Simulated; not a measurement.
Computed results, one entry a study.

```
! title: The blue phosphorene bilayer (AB) between two gates
! method: plane-wave DFT, PBE-D3(BJ), built-in PAW (and 1 further level or step)
! program: unnamed code
! settings of one run: cutoff 420 eV, 90×90×1 k-mesh, Fermi-Dirac occupations, smearing width 0.02585 eV, 2 layers, stack blue phosphorene bilayer (AB), gates two, alike, added electrons 0, PAW set soft 2, distance from the layer to a gate 6 Å
! cost: 13 runs, 32 min in all on 4 threads of Arm Neoverse V1, shared host (the runs of this entry)
! notes: The program’s warnings: xc potential rough in thin density.
! gap with uncharged gates: 1.16 eV
! gate voltage at 10×10¹³ holes per cm²: -4.81 V
! gate voltage at 10×10¹³ electrons per cm²: +4.88 V
! total capacitance near 6.5×10¹³ holes per cm²: 3.74 µF/cm²
CELL_PARAMETERS angstrom
3.25746 0.00000 0.00000
-1.62873 2.82104 0.00000
0.00000 0.00000 41.52496
ATOMIC_POSITIONS crystal
P 0.66667 0.33333 0.42986
P 0.33333 0.66667 0.45979
P 0.00000 0.00000 0.54021
P 0.66667 0.33333 0.57014
```

[Logs are printed without paths, hosts, clocks, repeated set-up lines and the standing remarks that a program may print on its own settings, such as how far it seeks lower states.]

[Hosts, paths, dates, database ids (printed as entryN), source tags and the programs' standing remarks are cut or masked in the printed files.]

[Maps of the electrostatic potential energy from the program leave out the sawtooth potential of an applied field or a dipole correction, so their vacuum need not be flat; planar profiles and work functions include it.]
